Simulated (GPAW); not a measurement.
# 1T-TaSSe monolayer: work function by functional and basis, part 2 of 2

Wanted: work functions and dipole of 1T-TaSSe monolayer, with the cost of each level.

GPAW 26.7.0; GPAW, PAW setups; layer in a repeated cell with vacuum, relaxation of atoms and in-plane cell (the session's first sound run).

So far, upper work function (eV): step 3 (the slab's potential, PBE, GPAW) 5.11; step 5 (self-consistent run: xc = "LDA") 5.36; step 6 (OptPBE vdW: xc = "optPBE-vdW", GPAW, PAW setups, GPAW) 5.33; step 7 (self-consistent run: xc = "RPBE") 5.02; step 8 (self-consistent run: xc = "vdW-DF2", GPAW, PAW setups, GPAW) 5.44.

**9. Real-space grid: mode = "fd"**

A real-space grid is a second complete basis, so it checks the plane-wave result.

Contents of run.py:

```python
import json
import numpy as np
from ase import Atoms
from gpaw import GPAW

slab = Atoms(
    ['Se', 'Ta', 'S'],
    positions=[
        [1.72066, 0.99342, 8.00000],
        [0.00000, -0.00000, 9.69884],
        [0.00000, 1.98684, 11.18643]],
    cell=[[3.44131, 0.0, 0.0], [-1.72066, 2.98027, 0.0], [0.0, 0.0, 19.1864]],
    pbc=[True, True, False])

slab.calc = GPAW(mode='fd', h=0.18, xc='PBE', kpts={'size': (9, 9, 1), 'gamma': True},
                 occupations={'name': 'fermi-dirac', 'width': 0.05}, nbands='160%',
                 convergence={'density': 1e-05}, maxiter=200,
                 poissonsolver={'dipolelayer': 'xy'},
                 symmetry={'tolerance': 1e-3}, txt='slab.txt')
result = {}
energy = slab.get_potential_energy()
fermi = slab.calc.get_fermi_level()
v = slab.calc.get_electrostatic_potential().mean((0, 1)) - fermi
n = slab.calc.get_pseudo_density().mean((0, 1))
L = slab.cell[2, 2]
z = np.arange(len(v)) * L / len(v)
low, high = slab.positions[:, 2].min(), slab.positions[:, 2].max()
below, above = np.interp([low - 5.8, high + 5.8], z, v)
slopes = [np.interp(x, z, np.gradient(v, z)) for x in (low - 5.8, high + 5.8)]
eps = np.array([[slab.calc.get_eigenvalues(k, s) for k in range(len(slab.calc.get_ibz_k_points()))]
                for s in range(slab.calc.get_number_of_spins())]) - fermi
top, bottom = eps[eps < 0].max(), eps[eps > 0].min()
dipole = slab.get_dipole_moment()[2]
print(f'energy {energy:.4f} eV, Fermi level {fermi:.4f} eV, dipole {dipole:.5f} e A')
print(f'potential 5.8 A off the faces, from the Fermi level: lower {below:.4f} eV, upper {above:.4f} eV')
print(f'slope of the potential there: lower {slopes[0]:.5f}, upper {slopes[1]:.5f} eV/A')
print(f'nearest levels on the mesh: {top:.4f} and {bottom:.4f} eV')
print('magnetic moment', round(slab.get_magnetic_moment(), 3))
result.update(energy=energy, fermi=fermi, dipole=dipole, below=below, above=above, slopes=slopes, edges=[top, bottom],
              z=z.tolist(), v=v.tolist(), n=n.tolist(), positions=slab.positions.tolist(),
              forces=slab.get_forces(apply_constraint=False).tolist(), moments=slab.get_magnetic_moments().tolist())
json.dump(result, open('result.json', 'w'))
```

Run with:

```
OMP_NUM_THREADS=1 OPENBLAS_NUM_THREADS=1 python run.py
```

Elapsed: 53 s, on 1 thread of Arm Neoverse V1, shared host; peak memory 0.35 GiB.

Numbers from this step:

```
dipole along the normal                    : -0.02139 e·Å
levels nearest the Fermi level on the mesh : -0.1577, 0.02304 eV from the Fermi level
upper work function                        : 5.110 eV
lower work function                        : 4.733 eV
```

Electrostatic potential energy of an electron (without an applied field's), less the Fermi level, planar mean against z:

z (Å), electrostatic potential energy of an electron (without an applied field's), less the Fermi level, planar mean (eV) and a bar from the least value:
```
      0.0        4.9 ##############################
      0.5        4.7 ##############################
      1.0        4.7 ##############################
      1.5        4.7 ##############################
      2.0        4.7 ##############################
      2.5        4.7 ##############################
      3.0        4.7 ##############################
      3.5        4.7 ##############################
      4.0        4.7 ##############################
      4.5        4.7 ##############################
      5.0        4.7 ##############################
      5.5        4.7 #############################
      6.0        4.6 #############################
      6.5        4.2 #############################
      7.0        2.3 ##########################
      7.5       -5.6 #################
      8.0      -18.7 
      8.5       -7.9 ##############
      9.0       -7.1 ###############
      9.5      -18.1 #
     10.0      -16.0 ###
     10.5       -7.1 ###############
     11.0      -13.9 ######
     11.5       -8.6 #############
     12.0        1.8 ##########################
     12.5        4.4 #############################
     13.0        5.0 ##############################
     13.5        5.1 ##############################
     14.0        5.1 ##############################
     14.5        5.1 ##############################
     15.0        5.1 ##############################
     15.5        5.1 ##############################
     16.0        5.1 ##############################
     16.5        5.1 ##############################
     17.0        5.1 ##############################
     17.5        5.1 ##############################
     18.0        5.1 ##############################
     18.5        5.1 ##############################
     19.0        5.1 ##############################
```

The upper face's work function is 5.110 eV, against 5.111 eV in the first plane-wave PBE run at this geometry.

**10. Atomic orbitals: mode = "lcao"**

Atom-centred orbitals end a few angstrom from the surface, which tests how much the density's tail matters.

Changes to run.py since step 9:

```diff
@@ -14,4 +14,4 @@
 
-slab.calc = GPAW(mode='fd', h=0.18, xc='PBE', kpts={'size': (9, 9, 1), 'gamma': True},
-                 occupations={'name': 'fermi-dirac', 'width': 0.05}, nbands='160%',
+slab.calc = GPAW(mode='lcao', basis='dzp', h=0.18, xc='PBE', kpts={'size': (9, 9, 1), 'gamma': True},
+                 occupations={'name': 'fermi-dirac', 'width': 0.05}, nbands='120%',
                  convergence={'density': 1e-05}, maxiter=200,
```

Elapsed: 48 s, on 1 thread; peak memory 0.26 GiB.

This step gave:

* dipole along the normal: -0.02619 e·Å
* levels nearest the Fermi level on the mesh: -0.1533, 0.02215 eV from the Fermi level
* upper work function: 5.127 eV
* lower work function: 4.665 eV

The upper face's work function is 5.127 eV, against 5.111 eV in the first plane-wave PBE run at this geometry.

**11. Cost and result by level**

Times are for 1 thread of Arm Neoverse V1, shared host. Results by setting:

```tsv
no.	run	upper work function (eV)	lower work function (eV)	time	memory (GiB)
1	pw	5.111	4.733	19 s	0.18
2	revPBE	5.016	4.627	19 s	0.18
3	LDA	5.362	5.027	17 s	0.18
4	optPBE vdW	5.325	4.948	28 s	0.3
5	RPBE	5.018	4.625	19 s	0.18
6	vdW DF2	5.438	5.055	26 s	0.3
7	fd	5.110	4.733	53 s	0.35
8	lcao	5.127	4.665	48 s	0.26
```

**12. Side by side**

Results and costs are gathered.

This step: comparison of work functions, dipole and cost (GPAW 26.7.0).

Ladder, by row:

```tsv
step	code	work function, upper (eV)	work function, lower (eV)	dipole (e Å)	wall time (s)	peak memory (GiB)	threads
pw	GPAW	5.111	4.733	-0.02136	18.54	0.18	1
revPBE	GPAW	5.016	4.627	-0.02199	18.54	0.18	1
LDA	GPAW	5.362	5.027	-0.01896	16.91	0.18	1
optPBE-vdW	GPAW	5.325	4.948	-0.02132	27.77	0.3	1
RPBE	GPAW	5.018	4.625	-0.0222	18.82	0.18	1
vdW-DF2	GPAW	5.438	5.055	-0.02168	26.29	0.3	1
fd	GPAW	5.11	4.733	-0.02139	52.69	0.35	1
lcao	GPAW	5.127	4.665	-0.02619	48.09	0.26	1
```

**13. Summary of results**

| Item | Value |
| --- | --- |
| work function, upper and lower face | 5.111 and 4.733 eV |
| dipole along the normal | -0.0214 e Å |

In words: With plane waves and PBE the work function is 5.11 eV on the upper face and 4.73 eV on the lower. The two faces differ by 0.38 eV, the step that the slab's dipole makes (e p/(ε0 A) gives 0.38 eV), so the dipole layer is needed. Over the sound runs of the table the upper face's work function spans 5.016 (revPBE) to 5.438 eV (vdW-DF2). The relaxation of atoms and cell ran in a fully periodic cell without the dipole layer, so the atoms of this polar layer felt a small spurious field. The cell holds an odd number of electrons, so without spin polarisation it must come out metallic and without a moment, whatever its true state. The layer's cell and atoms come from the relaxation; spin-orbit coupling and temperature are left out.

[Logs are printed without paths, hosts, clocks, repeated set-up lines and the standing remarks that a program may print on its own settings, such as how far it seeks lower states.]

[Hosts, paths, dates, database ids (printed as entryN), source tags and the programs' standing remarks are cut or masked in the printed files.]
